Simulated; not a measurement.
**Ru(0001): modes of surface species**

Aim: bond lengths and vibrational modes of species bound on Ru(0001).

Calculated with an electronic-structure code; DFT PBE, scalar-relativistic, plane waves, PAW; PAW set soft_1.

### Step 1. The bulk crystal behind the slab

It takes space group P6_3/mmc (No. 194, hexagonal). The conventional cell has a = 2.720 Å, b = 2.720 Å, c = 4.290 Å, α = 90.00°, β = 90.00°, γ = 120.00°. Nearest to Ru lie 12 Ru at 2.66 to 2.72 Å.

### Step 2. Relaxation of the host

The host crystal is relaxed at the same level, and its volume sets the scale of the cells that follow.

The input, input.yaml:

```yaml
crystal:
  lattice:
    - [2.72, 0.0, 0.0]
    - [-1.36, 2.3555890983, 0.0]
    - [0.0, 0.0, 4.29]
  atoms:
    - { symbol: Ru, position: [0.3333333333, 0.6666666667, 0.25] }
    - { symbol: Ru, position: [0.6666666667, 0.3333333333, 0.75] }
kpoints:
  mp_grid: { grid: [21, 21, 12] }
hamiltonian:
  xc: pbe
  pseudopotentials: { kind: paw, paw: { folder: soft_1 } }
scf:
  occupations: { method: methfessel_paxton, width: 0.15 }
output:
  forces: true
  stress: true
  eigenvalues: true
relax:
  adjacent_minimum: "off"
  f_tol: 0.002
  max_steps: 60
  cell: { stress_tol: 0.02 }
```

Launch:

```bash
$ dft run input.yaml --threads 8 --pin off --max-ram 20480MiB --backend cpu --events-out ev --progress --plain --runs-dir out
```

Numbers of over 12 decimals in the logs are rounded to 6 here.

What it wrote:

```text
The last accepted step is kept in <dir> (removed where the run ends without a failure and the disk answers)
Engine: dft, aarch64-unknown-linux-gnu
Pseudopotentials: kind: paw
Pseudopotential: Ru, paw, valence charge 16, recommended cutoff 420 eV (normal), soft_1/Ru.paw
Functional definition: PBE
  parameter kappa = 0.804
  parameter beta = 0.066725
  exchange = pbe_x(kappa = kappa, mu = beta*pi^2/3)
[...]
--- Relaxed structure (4 steps of the walk, 3 accepted, 1 SCFs on fresh bases) ---
  F+E_penalty+E_count = -11757.46609273 eV   max|allowed force component| = 3.701e-17 eV/Å   (the final SCF, on the basis selected at the relaxed cell)
  cell:  # Å, volume = 27.5271 Å³
    - [2.721134, 0.0, 0]
    - [-1.360567, 2.356571, 0]
    - [0, 0, 4.292687]
  atoms:
    - { symbol: Ru, position: [0.333333, 0.666667, 0.25] }
    - { symbol: Ru, position: [0.666667, 0.333333, 0.750000] }
[key lines of the parts left out:]
SCF converged after 4 iterations
Free energy (F): -11757.466093 eV
Fermi energy:    22.945617 eV
P = ⅓ Tr σ = 0.0014 GPa (0.014 kbar)
```

Wall time 9.9 s (8 threads of Arm Neoverse N1, shared host); peak memory 0.48 GiB; 71 s of CPU time.

Little changed from the start: no atom moved by 0.005 Å and no cell edge by 0.1 %.

Numbers from this step:

* pressure: 0.001444 GPa
* volume per atom: 13.76 Å³
* gap on the k-mesh: 0 eV

The forces vanish by symmetry.

### Step 3. Relaxation in the fixed cell: F at the hcp hollow site, 1 monolayer

The slab carries F at the hcp hollow site, 1 monolayer. The typed slab is scaled evenly to the volume of the relaxed bulk, at the typed c/a. The lowest layers are held, and the other atoms relax. The program lengthens the typed cell of 22.6 Å along the normal to 39.0 Å, as its cut-off of the electrostatics needs, and moves no atom.

System of this step: F at the hcp hollow site, 1 monolayer on Ru(0001). The cell holds 5 atoms: 4 Ru and 1 F. Cell: a = 2.721 Å, b = 2.721 Å, c = 39.014 Å, α = 90.0°, β = 90.0°, γ = 60.0°. It derives from Ru. Vacuum lies along c.

The input, input.yaml:

```yaml
crystal:
  lattice:
    - [2.7213240743, 0.0, 0.0]
    - [1.3606620371, 2.3567366824, 0.0]
    - [0.0, 0.0, 22.6143931497]
  atoms:
    - { symbol: Ru, position: [0.666667, 0.666667, 0.331809] }
    - { symbol: Ru, position: [0.0, 0.0, 0.426706] }
    - { symbol: Ru, position: [0.666667, 0.666667, 0.521603] }
    - { symbol: Ru, position: [0.0, 0.0, 0.6165] }
    - { symbol: F, position: [0.666667, 0.666667, 0.668191] }
  periodic: [true, true, false]
kpoints:
  mp_grid: { grid: [12, 12, 1] }
hamiltonian:
  xc: pbe
  pseudopotentials: { kind: paw, paw: { folder: soft_1 } }
scf:
  occupations: { method: methfessel_paxton, width: 0.15 }
output:
  forces: true
  eigenvalues: true
relax:
  adjacent_minimum: "off"
  f_tol: 0.003
  max_steps: 120
  constraints: [{ sites: [0, 1] }]
```

What it wrote:

```text
Warning: crystal.periodic: the lattice vector that does not repeat stood 0.000° off the slab's normal, 22.614 Å along it as the deck builds it. The run solves the slab on a vector along the normal, 39.014 Å long, with every atom where it was (on the deck's vector they left 15.01 Å outside them, and the widest stretch free of ions among them is 2.15 Å). A fractional position that the run reports is one of the run's ce [...]
Warning: the atoms were moved onto the symmetric positions of the space group found under crystal.symmetry.tolerance 1.0e-5 (fractional; no operation is sought that the atoms, as they stand in a round, miss by more than twice it, and no atom is moved by as much as it), and the run uses the moved positions. Before a round's move an operation carried an atom to 1.63e-6 Å from where it should land, the largest such dist [...]
[...]
crystal.periodic: the lattice vector that does not repeat stood 0.000° off the slab's normal, 22.614 Å along it as the deck builds it. The run solves the slab on a vector along the normal, 39.014 Å long, with every atom where it was (on the deck's vector they left 15.01 Å outside them, and the widest stretch free of ions among them is 2.15 Å). A fractional position that the run reports is one of the run's cell, which [...]
[...]
Crystal: 5 atoms, lattice volume = 250.215 Å³
Basis set: ecut = 420 eV, 4961 PW (Γ), exchange–correlation on 40×40×540 points (8 copies of the dense FFT grid, shifted against one another)
Bands: 43, of which v1, the nominal top of the filled ones, is band 36 counted from 1 (35 counted from 0)
Symmetry: 6 space group operations
[...]
k-points: 19 of 144 (time reversal used)
[...]
SCF iter   1: F=—  HF=-24322.958708 eV  |F-HF|=—  |Δ(HF+E_count)|=         —  Δρ=6.90e-2  dr2=7.37e1  ethr=3.10e-3  ⟨swp⟩=17.0  Hψ=6314  notcnv=0
[...]
SCF iter  14: F=-24319.349454 eV  HF=-24319.349454 eV  |F-HF|=6.76e-9  |Δ(HF+E_count)|=   4.31e-8  S|Δr|=    0.00e0  Δρ=6.09e-7  dr2=1.22e-9  ethr=1.35e-10  ⟨swp⟩=4.9  Hψ=3247  notcnv=0
SCF 1 converged in 14 iterations: F = -24319.349454 eV  dr2 = 1.22e-9
[...]
relax step   1: F+E_penalty+E_count = -24319.34945434 eV  Δ(F+E_penalty+E_count) = +0.000e0 eV  max|allowed force component| = 6.254e0 eV/Å  Δτ_max = 0.0000 Å  (14 SCF iters, dr2 threshold 2.25e-7 eV, accepted)
[...]
SCF iter   1: F=—  HF=-24320.458902 eV  |F-HF|=—  |Δ(HF+E_count)|=         —  Δρ=1.64e-2  dr2=1.10e1  ethr=3.10e-3  ⟨swp⟩=6.7  Hψ=2608  notcnv=0  defer=15
[...]
SCF iter   8: F=-24320.277301 eV  HF=-24320.277344 eV  |F-HF|=4.34e-5  |Δ(HF+E_count)|=   6.44e-5  S|Δr|=    0.00e0  Δρ=7.68e-5  dr2=7.90e-5  ethr=1.41e-7  ⟨swp⟩=17.8  Hψ=5852  notcnv=0
SCF 2 converged in 8 iterations: F = -24320.277301 eV  dr2 = 7.90e-5
[...]
relax step   2: F+E_penalty+E_count = -24320.27730070 eV  Δ(F+E_penalty+E_count) = -9.278e-1 eV  max|allowed force component| = 3.535e0 eV/Å  Δτ_max = 0.1941 Å  (8 SCF iters, dr2 threshold 1.00e-4 eV, accepted)
SCF iter   1: F=—  HF=-24320.864942 eV  |F-HF|=—  |Δ(HF+E_count)|=         —  Δρ=1.74e-2  dr2=1.57e1  ethr=3.10e-3  ⟨swp⟩=7.1  Hψ=2705  notcnv=0  defer=14
[...]
SCF iter   8: F=-24320.614349 eV  HF=-24320.614401 eV  |F-HF|=5.19e-5  |Δ(HF+E_count)|=   1.28e-5  S|Δr|=    0.00e0  Δρ=7.39e-5  dr2=6.78e-5  ethr=1.41e-7  ⟨swp⟩=17.6  Hψ=6341  notcnv=0
SCF 3 converged in 8 iterations: F = -24320.614349 eV  dr2 = 6.78e-5
[...]
relax step   3: F+E_penalty+E_count = -24320.61434878 eV  Δ(F+E_penalty+E_count) = -3.370e-1 eV  max|allowed force component| = 3.893e-1 eV/Å  Δτ_max = 0.1257 Å  (8 SCF iters, dr2 threshold 1.00e-4 eV, accepted)
[...]
relax step   4: F+E_penalty+E_count = -24320.62625043 eV  Δ(F+E_penalty+E_count) = -1.190e-2 eV  max|allowed force component| = 7.585e-2 eV/Å  Δτ_max = 0.0567 Å  (10 SCF iters, dr2 threshold 9.47e-6 eV, accepted)
[...]
relax step   5: F+E_penalty+E_count = -24320.62662450 eV  Δ(F+E_penalty+E_count) = -3.741e-4 eV  max|allowed force component| = 1.011e-2 eV/Å  Δτ_max = 0.0078 Å  (8 SCF iters, dr2 threshold 3.60e-7 eV, accepted)
SCF iter   1: F=—  HF=-24320.626520 eV  |F-HF|=—  |Δ(HF+E_count)|=         —  Δρ=1.08e-4  dr2=4.73e-5  ethr=2.87e-7  ⟨swp⟩=2.9  Hψ=1709  notcnv=0
[...]
SCF iter   8: F=-24320.626629 eV  HF=-24320.626629 eV  |F-HF|=2.82e-8  |Δ(HF+E_count)|=   5.41e-8  S|Δr|=    0.00e0  Δρ=6.01e-7  dr2=1.18e-9  ethr=1.27e-11  ⟨swp⟩=10.9  Hψ=5228  notcnv=0
SCF 6 converged in 8 iterations: F = -24320.626629 eV  dr2 = 1.18e-9
relax step   6: F+E_penalty+E_count = -24320.62662856 eV  Δ(F+E_penalty+E_count) = -4.061e-6 eV  max|allowed force component| = 2.023e-3 eV/Å  Δτ_max = 0.0016 Å  (8 SCF iters, accepted)
SCF converged after 8 iterations
[...]
Free energy (F): -24320.626629 eV
[...]
Internal energy: -24320.619282 eV  (E = F + TS)
E sigma→0 (E₀):  -24320.624792 eV
Entropy (-TS):   -0.007347 eV (-1.469 meV/atom)
Fermi energy:    -6.300255 eV
[...]
--- Forces (eV/Å), atoms counted from 1 ---
  atom   1  Ru     0.00000000     0.00000000     0.50512017
  atom   2  Ru    -0.00000000     0.00000000    -0.50729547
  atom   3  Ru    -0.00000000    -0.00000000    -0.00169874
  atom   4  Ru     0.00000000     0.00000000     0.00183716
  atom   5  F     -0.00000000     0.00000000     0.00202299
  max |Σ_I F_I| component: 1.39e-5 eV/Å
--- Band table (eV; the first three rows and the last of 19) ---
  k-point 0: bands = [... 32 lower, -8.2089, -8.2089, -7.6036, -7.1329, -7.1329, -6.2099, -6.2099, -5.5567, ... 3 higher]
  k-point 1: bands = [... 32 lower, -8.2695, -8.0456, -7.7652, -7.2053, -7.1716, -6.5267, -6.2406, -6.1028, ... 3 higher]
  k-point 2: bands = [... 32 lower, -8.0513, -8.0049, -7.6461, -7.4553, -7.0698, -6.8610, -6.2760, -5.9434, ... 3 higher]
  k-point 18: bands = [... 32 lower, -7.5006, -6.7842, -6.2547, -5.6783, -5.6664, -5.4201, -5.2773, -5.1996, ... 3 higher]
--- Relaxed structure (6 steps of the walk, 6 accepted, 0 SCFs on fresh bases) ---
  F+E_penalty+E_count = -24320.62662856 eV   max|allowed force component| = 2.023e-3 eV/Å
  cell:  # Å, volume = 250.2151 Å³
    - [2.721325, 2.8867527387196337e-11, 0.0]
    - [1.360662, 2.356736, 0.0]
    - [0.0, 0.0, 39.014150]
  atoms:
    - { symbol: Ru, position: [0.666667, 0.666667, 0.192332] }
    - { symbol: Ru, position: [-5.181041134514458e-17, 1.0362045211337476e-17, 0.247338] }
    - { symbol: Ru, position: [0.666667, 0.666667, 0.302090] }
    - { symbol: Ru, position: [-5.371774156791424e-17, 1.0362045211360837e-17, 0.355276] }
    - { symbol: F, position: [0.666667, 0.666667, 0.396119] }
```

It took 39 s on 8 threads; peak memory 0.83 GiB; 4.9 min of CPU time.

This run has no spin polarisation although its electron count is odd.

Step by step:

| step | energy less that of the first step (eV) | largest force component (eV/Å) |
| --- | --- | --- |
| 1 | 0.0000 | 6.2537 |
| 2 | -0.9278 | 3.5345 |
| 3 | -1.2649 | 0.3893 |
| 4 | -1.2768 | 0.0758 |
| 5 | -1.2772 | 0.0101 |
| 6 | -1.2772 | 0.0020 |

Forces are held to the 6 operations that the run works with; a distortion that breaks them can't arise in this run.

The atoms that moved most (Å):

| atom | dx | dy | dz | length |
| --- | --- | --- | --- | --- |
| F5 | 0.000 | 0.000 | 0.344 | 0.344 |
| Ru4 | 0.000 | 0.000 | -0.081 | 0.081 |
| Ru3 | 0.000 | 0.000 | -0.010 | 0.010 |

Final coordinates:

```cif
data_structure
_symmetry_space_group_name_H-M 'P 1'
_symmetry_Int_Tables_number 1
_cell_length_a 2.7213
_cell_length_b 2.7213
_cell_length_c 39.0141
_cell_angle_alpha 90.000
_cell_angle_beta 90.000
_cell_angle_gamma 60.000
_cell_volume 250.22
loop_
_atom_site_label
_atom_site_type_symbol
_atom_site_fract_x
_atom_site_fract_y
_atom_site_fract_z
_atom_site_occupancy
Ru1 Ru 0.66667 0.66667 0.19233 1
Ru2 Ru 0.00000 0.00000 0.24734 1
Ru3 Ru 0.66667 0.66667 0.30209 1
Ru4 Ru 0.00000 0.00000 0.35528 1
F5 F 0.66667 0.66667 0.39612 1
```

The largest force component left on a free atom is 2.0 meV/Å.

### Step 4. Modes of the chosen sites: F at the hcp hollow site, 1 monolayer

Only 2 sites are displaced (1 Ru and 1 F), with their periodic images, and all others stay at rest. This gives the modes that are localised on these sites for less work than the whole matrix.

input.yaml, the sections that differ from step 3:

```yaml
crystal:
  lattice:
    - [2.7213245951, 0.0, 0.0]
    - [1.3606622975, 2.3567362314, 0.0]
    - [0.0, 0.0, 39.014149593]
  atoms:
    - { symbol: Ru, position: [0.6666666667, 0.6666666667, 0.1923317375] }
    - { symbol: Ru, position: [0.0, 0.0, 0.2473383976] }
    - { symbol: Ru, position: [0.6666666667, 0.6666666667, 0.3020899829] }
    - { symbol: Ru, position: [0.0, 0.0, 0.3552761617] }
    - { symbol: F, position: [0.6666666667, 0.6666666667, 0.3961191607] }
  periodic: [true, true, false]
output:
  eigenvalues: true
phonons:
  method: fd
  supercell: [1, 1, 1]
  displaced_sites: [3, 4]
  rigid_motions: translations
# kpoints, hamiltonian, scf: as in step 3
# relax: removed
```

What it wrote:

```text
[...]
Crystal: 5 atoms, lattice volume = 250.215 Å³
Basis set: ecut = 420 eV, 4961 PW (Γ), exchange–correlation on 40×40×540 points (8 copies of the dense FFT grid, shifted against one another)
Bands: 43, of which v1, the nominal top of the filled ones, is band 36 counted from 1 (35 counted from 0)
Symmetry: 6 space group operations
k-points: 19 of 144 (time reversal used)
[...]
SCF iter   1: F=—  HF=-24324.152527 eV  |F-HF|=—  |Δ(HF+E_count)|=         —  Δρ=6.70e-2  dr2=1.47e1  ethr=3.10e-3  ⟨swp⟩=17.5  Hψ=6333  notcnv=0
[...]
SCF iter  16: F=-24320.626629 eV  HF=-24320.626629 eV  |F-HF|=1.16e-10  |Δ(HF+E_count)|=   4.47e-9  S|Δr|=    0.00e0  Δρ=1.20e-7  dr2=3.50e-11  ethr=1.00e-12  ⟨swp⟩=17.5  Hψ=5546  notcnv=0
SCF 1 converged in 16 iterations: F = -24320.626629 eV  dr2 = 3.50e-11
[...]
Symmetry: 2 space group operations
k-points: 43 of 144 (time reversal used)
[...]
SCF iter  13: F=-24320.626603 eV  HF=-24320.626603 eV  |F-HF|=3.49e-10  |Δ(HF+E_count)|=  2.18e-11  S|Δr|=    0.00e0  Δρ=1.06e-8  dr2=9.96e-13  ethr=1.00e-12  ⟨swp⟩=8.8  Hψ=11722  notcnv=0
SCF 2 converged in 13 iterations: F = -24320.626603 eV  dr2 = 9.96e-13
[...]
SCF iter   8: F=-24320.626598 eV  HF=-24320.626598 eV  |F-HF|=2.07e-10  |Δ(HF+E_count)|=  1.06e-10  S|Δr|=    0.00e0  Δρ=3.71e-8  dr2=5.88e-12  ethr=1.00e-12  ⟨swp⟩=9.9  Hψ=13874  notcnv=0
SCF 3 converged in 8 iterations: F = -24320.626598 eV  dr2 = 5.88e-12
[...]
SCF iter  12: F=-24320.626622 eV  HF=-24320.626622 eV  |F-HF|=2.55e-11  |Δ(HF+E_count)|=  3.64e-12  S|Δr|=    0.00e0  Δρ=1.71e-8  dr2=1.62e-12  ethr=1.00e-12  ⟨swp⟩=11.5  Hψ=13834  notcnv=0
SCF 4 converged in 12 iterations: F = -24320.626622 eV  dr2 = 1.62e-12
[...]
SCF iter   8: F=-24320.626616 eV  HF=-24320.626616 eV  |F-HF|=1.46e-10  |Δ(HF+E_count)|=  2.04e-10  S|Δr|=    0.00e0  Δρ=1.97e-8  dr2=6.89e-13  ethr=1.00e-12  ⟨swp⟩=9.9  Hψ=13925  notcnv=0
SCF 5 converged in 8 iterations: F = -24320.626616 eV  dr2 = 6.89e-13
SCF converged after 16 iterations
[...]
Free energy (F): -24320.626629 eV
[...]
Internal energy: -24320.619282 eV  (E = F + TS)
E sigma→0 (E₀):  -24320.624792 eV
Entropy (-TS):   -0.007347 eV (-1.469 meV/atom)
Fermi energy:    -6.300283 eV
[...]
--- Forces (eV/Å), atoms counted from 1 ---
  atom   1  Ru     0.00000000     0.00000000     0.50511694
  atom   2  Ru    -0.00000000     0.00000000    -0.50728961
  atom   3  Ru    -0.00000000    -0.00000000    -0.00169741
  atom   4  Ru     0.00000000    -0.00000000     0.00187731
  atom   5  F     -0.00000000    -0.00000000     0.00199445
  max |Σ_I F_I| component: 1.69e-6 eV/Å
--- Band table (eV; the first three rows and the last of 19) ---
  k-point 0: bands = [... 32 lower, -8.2089, -8.2089, -7.6036, -7.1330, -7.1330, -6.2099, -6.2099, -5.5567, ... 3 higher]
  k-point 1: bands = [... 32 lower, -8.2695, -8.0456, -7.7652, -7.2054, -7.1716, -6.5267, -6.2407, -6.1028, ... 3 higher]
  k-point 2: bands = [... 32 lower, -8.0513, -8.0050, -7.6462, -7.4553, -7.0698, -6.8611, -6.2760, -5.9434, ... 3 higher]
  k-point 18: bands = [... 32 lower, -7.5006, -6.7842, -6.2547, -5.6783, -5.6664, -5.4201, -5.2773, -5.1996, ... 3 higher]
--- Phonons: 4 displaced members + reference (amplitude 0.0025 Å, Σ member SCF iterations 41) ---
  symmetry images taken by strict's conditions (phonons.symmetry_images: auto; settled by no image being taken that strict refuses)
  force constants formed among 2 of 5 sites (Ru 3, F 4); the other 3 at rest. The modes move the named sites alone.
  the frequencies, the zero-point energy and the sums are of the block with the acoustic sum rule laid on its rows. Row sums over every site: 2.8e-4 eV/Å² at the most
  transpose residual: 1.6e-4 eV/Å²
  largest component of a force at the reference: 2.0e-3 eV/Å on a named site, 5.1e-1 eV/Å on a site at rest
  frequencies among the named sites at Γ of the cell (cm⁻¹): -120.13 -120.13 102.23 102.23 153.81 432.93
  unstable modes among the named sites: 2
  frequencies as built, with no sum rule (cm⁻¹): -120.13 -120.13 102.23 102.23 153.81 432.93
  zero-point energy: 0.049048 eV/cell   skipped modes (ω ≤ 0): 2, of them read as no rigid motion or as one in doubt: 2 (2.000e0 modes/cell left out, lowest -120.13 cm⁻¹)
  not written: the harmonic force-constant file, the file of eigenvectors (these modes' are written with the force constants), the density of states and the dispersion, which are of every site
```

Wall time 55 s (8 threads); peak memory 0.95 GiB; 7 min of CPU time.

This run has no spin polarisation, although Ru can carry a moment.

The other atoms of the cell are at rest; shares are of the kinetic energy, a minus sign marks an imaginary mode, and where like sites share a mode the one named is one choice of several. Modes of the displaced sites:

| mode | frequency (cm⁻¹) | share of Ru (%) | share of F (%) | site with the largest share | its share (%) |
| --- | --- | --- | --- | --- | --- |
| 1 | -120.1 | 3 | 97 | F5 | 97 |
| 2 | -120.1 | 3 | 97 | F5 | 97 |
| 3 | 102.2 | 97 | 3 | Ru4 | 97 |
| 4 | 102.2 | 97 | 3 | Ru4 | 97 |
| 5 | 153.8 | 82 | 18 | Ru4 | 82 |
| 6 | 432.9 | 18 | 82 | F5 | 82 |

The highest mode of the block lies at 432.9 cm⁻¹; the acoustic sum rule moved it by 0.0 cm⁻¹. The block has 2 imaginary modes, the largest 120i cm⁻¹, so this structure is not a minimum.

(Part 1 of 2 ends here.)

[Logs are printed without paths, hosts, clocks, repeated set-up lines and the standing remarks that a program may print on its own settings, such as how far it seeks lower states.]

[Hosts, paths, dates, database ids (printed as entryN), source tags and the programs' standing remarks are cut or masked in the printed files.]
